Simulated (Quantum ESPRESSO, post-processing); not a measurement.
# 1T-SnSSe, 1 layer, stepped through biaxial strain, part 2 of 2

Wanted: a table for 1T-SnSSe, 1 layer against biaxial strain, and what can be fitted to it.

Quantum ESPRESSO 7.5; plane-wave DFT, PBE, GBRV ultrasoft pseudopotentials.

So far. Step 8 (Band structure, -4 %): Along this path the valence top lies at Γ and the conduction bottom at M. Step 9 (Relaxation with pw.x, -3 %): The relaxation lowers the energy by 5 meV an atom.

### Step 12. Relaxation with pw.x, 3 %

Level of this step: plane-wave DFT, PBE, GBRV ultrasoft pseudopotentials (Quantum ESPRESSO 7.5).

m7.relax.in

```
&control
  prefix = 'm7.relax'
  outdir = './out'
  pseudo_dir = './pseudo'
  nstep = 40
  forc_conv_thr = 0.0003
  calculation = 'relax'
  tstress = .true.
/
&system
  ibrav = 0
  nat = 3
  ntyp = 3
  ecutwfc = 50
  ecutrho = 250
  occupations = 'smearing'
  smearing = 'fd'
  degauss = 0.002
/
&electrons
  conv_thr = 1e-09
  mixing_beta = 0.4
  electron_maxstep = 120
  mixing_mode = 'plain'
/
&ions
/
ATOMIC_SPECIES
  Se  78.9710  se_pbe_v1.uspp.F.UPF
  Sn  118.7100  sn_pbe_v1.4.uspp.F.UPF
  S   32.0600  s_pbe_v1.4.uspp.F.UPF
CELL_PARAMETERS angstrom
  3.87474446593000 0.00000000000000 0.00000000000000
  -1.93737223245000 3.35562714084000 0.00000000000000
  0.00000000000000 0.00000000000000 17.04787102000000
ATOMIC_POSITIONS crystal
  Se  0.666666666700 0.333333333300 0.410376054200
  Sn  0.000000000000 0.000000000000 0.505617380500
  S   0.333333333300 0.666666666700 0.591603309700
K_POINTS automatic
  12 12 1 0 0 0
```

Started as:

```
OMP_NUM_THREADS=1 mpirun -n 4 pw.x -nk 4 -in m7.relax.in > m7.relax.out
```

Elapsed: 4 min, on 4 MPI ranks of Arm Neoverse N1, shared host; peak memory 0.74 GiB; 16 min of CPU time.

The steps of the relaxation:

```
step  energy less that of the first step (eV)  largest force (eV/Å)
   1                                   0.0000                0.3342
   2                                  -0.0039                0.2732
   3                                  -0.0074                0.2061
   4                                  -0.0109                0.1120
   5                                  -0.0123                0.0093
   6                                  -0.0123                0.0050
```

The atoms that moved most (Å):

| atom | dx | dy | dz | length |
| --- | --- | --- | --- | --- |
| Se1 | 0.000 | 0.000 | 0.038 | 0.038 |
| S3 | 0.000 | 0.000 | -0.038 | 0.038 |

Final coordinates:

```xyz
3
Lattice="3.8747 0.0000 0.0000 -1.9374 3.3556 0.0000 0.0000 0.0000 17.0479" Properties=species:S:1:pos:R:3
Se    1.9374    1.1185    7.0345
Sn    0.0000    0.0000    8.6188
S     0.0000    2.2371   10.0481
```

The relaxation lowers the energy by 4 meV an atom.

This step gave:

- free energy: -3088.7424 eV
- Fermi energy: -1.678 eV

### Step 13. Ground state, 3 %

m7.scf.in

```
&control
  prefix = 'm7.scf'
  outdir = './out'
  pseudo_dir = './pseudo'
  calculation = 'scf'
  tprnfor = .true.
  tefield = .true.
  dipfield = .true.
/
&system
  ibrav = 0
  nat = 3
  ntyp = 3
  ecutwfc = 40
  ecutrho = 200
  occupations = 'smearing'
  smearing = 'fd'
  degauss = 0.002
  edir = 3
  emaxpos = 0.97
  eopreg = 0.04
  eamp = 0.0
  nbnd = 17
/
&electrons
  conv_thr = 1e-09
  mixing_beta = 0.4
  electron_maxstep = 120
  mixing_mode = 'plain'
/
ATOMIC_SPECIES
  Se  78.9710  se_pbe_v1.uspp.F.UPF
  Sn  118.7100  sn_pbe_v1.4.uspp.F.UPF
  S   32.0600  s_pbe_v1.4.uspp.F.UPF
CELL_PARAMETERS angstrom
  3.87474446593000 0.00000000000000 0.00000000000000
  -1.93737223245000 3.35562714084000 0.00000000000000
  0.00000000000000 0.00000000000000 17.04787102000000
ATOMIC_POSITIONS crystal
  Se  0.666666666700 0.333333333300 0.412630857300
  Sn  0.000000000000 0.000000000000 0.505563169700
  S   0.333333333300 0.666666666700 0.589402717400
K_POINTS automatic
  12 12 1 0 0 0
```

Started as:

```
OMP_NUM_THREADS=1 mpirun -n 4 pw.x -nk 4 -in m7.scf.in > m7.scf.out
```

Wall time 1.8 min (4 MPI ranks); peak memory 0.62 GiB.

Numbers from this step:

* free energy: -3088.6546 eV
* Fermi energy: -1.687 eV
* dipole along the normal: -0.02430 e·Å
* valence top, on the run's zero: -2.238 eV
* conduction bottom, on the run's zero: -1.156 eV
* gap by band count: 1.082 eV

### Step 14. Ground state, 3 %

Level of this step: plane-wave DFT, PBE, PseudoDojo fully relativistic norm-conserving pseudopotentials (Quantum ESPRESSO 7.5).

m7.soc.in

```
&control
  prefix = 'm7.soc'
  outdir = './out'
  pseudo_dir = './pseudo'
  calculation = 'scf'
  tprnfor = .true.
/
&system
  ibrav = 0
  nat = 3
  ntyp = 3
  ecutwfc = 78
  ecutrho = 312
  occupations = 'smearing'
  smearing = 'fd'
  degauss = 0.002
  noncolin = .true.
  lspinorb = .true.
  nbnd = 42
/
&electrons
  conv_thr = 1e-07
  mixing_beta = 0.4
  electron_maxstep = 120
  mixing_mode = 'plain'
/
ATOMIC_SPECIES
  Se  78.9710  Se.dojo-fr-pbe-0.4-standard.upf
  Sn  118.7100  Sn.dojo-fr-pbe-0.4-standard.upf
  S   32.0600  S.dojo-fr-pbe-0.4-standard.upf
CELL_PARAMETERS angstrom
  3.87474446593000 0.00000000000000 0.00000000000000
  -1.93737223245000 3.35562714084000 0.00000000000000
  0.00000000000000 0.00000000000000 17.04787102000000
ATOMIC_POSITIONS crystal
  Se  0.666666666700 0.333333333300 0.412630857300
  Sn  0.000000000000 0.000000000000 0.505563169700
  S   0.333333333300 0.666666666700 0.589402717400
K_POINTS automatic
  6 6 1 0 0 0
```

Started as:

```
OMP_NUM_THREADS=1 mpirun -n 4 pw.x -nk 2 -in m7.soc.in > m7.soc.out
```

Elapsed: 1.8 min, on 4 MPI ranks; peak memory 1 GiB.

Read from the output:

| Item | Value |
| --- | --- |
| free energy | -5743.1116 eV |
| Fermi energy | -1.292 eV |
| valence top, on the run's zero | -1.760 eV |
| conduction bottom, on the run's zero | -0.7945 eV |
| gap by band count | 0.9653 eV |

### Step 15. Relaxing the ions, 4 %

Level of this step: plane-wave DFT, PBE, GBRV ultrasoft pseudopotentials (Quantum ESPRESSO 7.5).

m8.relax.in

```
&control
  prefix = 'm8.relax'
  outdir = './out'
  pseudo_dir = './pseudo'
  nstep = 40
  forc_conv_thr = 0.0003
  calculation = 'relax'
  tstress = .true.
/
&system
  ibrav = 0
  nat = 3
  ntyp = 3
  ecutwfc = 50
  ecutrho = 250
  occupations = 'smearing'
  smearing = 'fd'
  degauss = 0.002
/
&electrons
  conv_thr = 1e-09
  mixing_beta = 0.4
  electron_maxstep = 120
  mixing_mode = 'plain'
/
&ions
/
ATOMIC_SPECIES
  Se  78.9710  se_pbe_v1.uspp.F.UPF
  Sn  118.7100  sn_pbe_v1.4.uspp.F.UPF
  S   32.0600  s_pbe_v1.4.uspp.F.UPF
CELL_PARAMETERS angstrom
  3.91236334424000 0.00000000000000 0.00000000000000
  -1.95618167160000 3.38820604512000 0.00000000000000
  0.00000000000000 0.00000000000000 17.04787102000000
ATOMIC_POSITIONS crystal
  Se  0.666666666700 0.333333333300 0.410376054200
  Sn  0.000000000000 0.000000000000 0.505617380500
  S   0.333333333300 0.666666666700 0.591603309700
K_POINTS automatic
  12 12 1 0 0 0
```

Started as:

```
OMP_NUM_THREADS=1 mpirun -n 4 pw.x -nk 4 -in m8.relax.in > m8.relax.out
```

Elapsed: 4.7 min, on 4 MPI ranks; peak memory 0.74 GiB.

Step by step:

| step | energy less that of the first step (eV) | largest force (eV/Å) |
| --- | --- | --- |
| 1 | 0.0000 | 0.4265 |
| 2 | -0.0064 | 0.3525 |
| 3 | -0.0122 | 0.2719 |
| 4 | -0.0183 | 0.1574 |
| 5 | -0.0212 | 0.0138 |
| 6 | -0.0212 | 0.0079 |
| 7 | -0.0212 | 0.0004 |

The atoms that moved most (Å):

```csv
atom,dx,dy,dz,length
Se1,0.000,0.000,0.051,0.051
S3,0.000,0.000,-0.051,0.051
```

Final coordinates:

```
Se Sn S
1.0
     3.91236    0.00000    0.00000
    -1.95618    3.38821    0.00000
     0.00000    0.00000   17.04787
Se Sn S
1 1 1
Direct
  0.66667 0.33333 0.41339
  0.00000 0.00000 0.50557
  0.33333 0.66667 0.58863
```

The relaxation lowers the energy by 7 meV an atom.

This step gave:

```
free energy  : -3088.7113 eV
Fermi energy : -1.805 eV
```

### Step 16. Self-consistent run, 4 %

m8.scf.in

```
&control
  prefix = 'm8.scf'
  outdir = './out'
  pseudo_dir = './pseudo'
  calculation = 'scf'
  tprnfor = .true.
  tefield = .true.
  dipfield = .true.
/
&system
  ibrav = 0
  nat = 3
  ntyp = 3
  ecutwfc = 40
  ecutrho = 200
  occupations = 'smearing'
  smearing = 'fd'
  degauss = 0.002
  edir = 3
  emaxpos = 0.97
  eopreg = 0.04
  eamp = 0.0
  nbnd = 17
/
&electrons
  conv_thr = 1e-09
  mixing_beta = 0.4
  electron_maxstep = 120
  mixing_mode = 'plain'
/
ATOMIC_SPECIES
  Se  78.9710  se_pbe_v1.uspp.F.UPF
  Sn  118.7100  sn_pbe_v1.4.uspp.F.UPF
  S   32.0600  s_pbe_v1.4.uspp.F.UPF
CELL_PARAMETERS angstrom
  3.91236334424000 0.00000000000000 0.00000000000000
  -1.95618167160000 3.38820604512000 0.00000000000000
  0.00000000000000 0.00000000000000 17.04787102000000
ATOMIC_POSITIONS crystal
  Se  0.666666666700 0.333333333300 0.413393976400
  Sn  0.000000000000 0.000000000000 0.505569078400
  S   0.333333333300 0.666666666700 0.588633689600
K_POINTS automatic
  12 12 1 0 0 0
```

Started as:

```
OMP_NUM_THREADS=1 mpirun -n 4 pw.x -nk 4 -in m8.scf.in > m8.scf.out
```

Wall time 1.8 min (4 MPI ranks); peak memory 0.63 GiB.

Numbers from this step:

- free energy: -3088.6235 eV
- Fermi energy: -1.8 eV
- dipole along the normal: -0.02471 e·Å
- valence top, on the run's zero: -2.391 eV
- conduction bottom, on the run's zero: -1.266 eV
- gap by band count: 1.125 eV

### Step 17. Self-consistent run, 4 %

Level of this step: plane-wave DFT, PBE, PseudoDojo fully relativistic norm-conserving pseudopotentials (Quantum ESPRESSO 7.5).

m8.soc.in

```
&control
  prefix = 'm8.soc'
  outdir = './out'
  pseudo_dir = './pseudo'
  calculation = 'scf'
  tprnfor = .true.
/
&system
  ibrav = 0
  nat = 3
  ntyp = 3
  ecutwfc = 78
  ecutrho = 312
  occupations = 'smearing'
  smearing = 'fd'
  degauss = 0.002
  noncolin = .true.
  lspinorb = .true.
  nbnd = 42
/
&electrons
  conv_thr = 1e-07
  mixing_beta = 0.4
  electron_maxstep = 120
  mixing_mode = 'plain'
/
ATOMIC_SPECIES
  Se  78.9710  Se.dojo-fr-pbe-0.4-standard.upf
  Sn  118.7100  Sn.dojo-fr-pbe-0.4-standard.upf
  S   32.0600  S.dojo-fr-pbe-0.4-standard.upf
CELL_PARAMETERS angstrom
  3.91236334424000 0.00000000000000 0.00000000000000
  -1.95618167160000 3.38820604512000 0.00000000000000
  0.00000000000000 0.00000000000000 17.04787102000000
ATOMIC_POSITIONS crystal
  Se  0.666666666700 0.333333333300 0.413393976400
  Sn  0.000000000000 0.000000000000 0.505569078400
  S   0.333333333300 0.666666666700 0.588633689600
K_POINTS automatic
  6 6 1 0 0 0
```

Started as:

```
OMP_NUM_THREADS=1 mpirun -n 4 pw.x -nk 2 -in m8.soc.in > m8.soc.out
```

Elapsed: 1.9 min, on 4 MPI ranks; peak memory 1.1 GiB; 7.5 min of CPU time.

Numbers from this step:

| Property | Result |
| --- | --- |
| free energy | -5743.0828 eV |
| Fermi energy | -1.432 eV |
| valence top, on the run's zero | -1.930 eV |
| conduction bottom, on the run's zero | -0.9109 eV |
| gap by band count | 1.019 eV |

### Step 18. The series side by side

The series in one table, energies over the lowest:

```
biaxial strain  energy (eV)  gap along the path (eV)  upper vacuum level over the valence top of the mesh (eV)  lower vacuum level over that top (eV)  gap with spin-orbit coupling (eV)
          -4 %       0.1460                   0.6229                                                     5.822                                  5.474                             0.4703
          -3 %       0.0870                   0.7056                                                     5.964                                  5.619                             0.5563
          -2 %       0.0439                   0.7821                                                     6.098                                  5.756                              0.636
          -1 %       0.0157                   0.8532                                                     6.224                                  5.884                             0.7106
           0 %       0.0015                   0.9174                                                      6.34                                  6.004                             0.7776
           1 %       0.0000                   0.9814                                                     6.456                                  6.118                             0.8452
           2 %       0.0102                    1.035                                                     6.556                                  6.218                             0.9073
           3 %       0.0313                    1.082                                                     6.646                                  6.308                             0.9652
           4 %       0.0624                    1.118                                                     6.728                                  6.391                               1.02
```

### Step 19. Worked from the printed numbers

A parabola through the energies within ±2 % has E = 64.00 eV × ε² -0.832 eV × ε; for the curvature, over A = 12.256 Å² this is 64.00 × 1/12.256 × 16.02 = 84 N/m.

### Step 20. Outcome

| Item | Value |
| --- | --- |
| C11 + C12 | 84 N/m |
| gap along the path, at -4 % and at 4 % | 0.62, 1.12 eV |
| upper vacuum level over the valence top of the mesh, at -4 % and at 4 % | 5.82, 6.73 eV |
| lower vacuum level over that top, at -4 % and at 4 % | 5.47, 6.39 eV |
| gap with spin-orbit coupling, at -4 % and at 4 % | 0.47, 1.02 eV |

**Reading.** The series holds 9 members; C11 + C12: 84 N/m (PBE, GBRV ultrasoft). The energy is lowest at +0.6 % strain. From -4 % to 4 % the gap along the path rises from 0.62 to 1.12 eV. From -4 % to 4 % the upper vacuum level over the valence top of the mesh rises from 5.82 to 6.73 eV. From -4 % to 4 % the lower vacuum level over that top rises from 5.47 to 6.39 eV. From -4 % to 4 % the gap with spin-orbit coupling rises from 0.47 to 1.02 eV. Semilocal gaps are too small; the 1×1 cell can't ripple over many cells under compression as a free sheet would.

[Logs are printed without paths, hosts, clocks, repeated set-up lines and the standing remarks that a program may print on its own settings, such as how far it seeks lower states.]

[Hosts, paths, dates, database ids (printed as entryN), source tags and the programs' standing remarks are cut or masked in the printed files.]

[Maps of the electrostatic potential energy from the unnamed code leave out the sawtooth potential of an applied field or a dipole correction, so their vacuum need not be flat; planar profiles and work functions include it.]
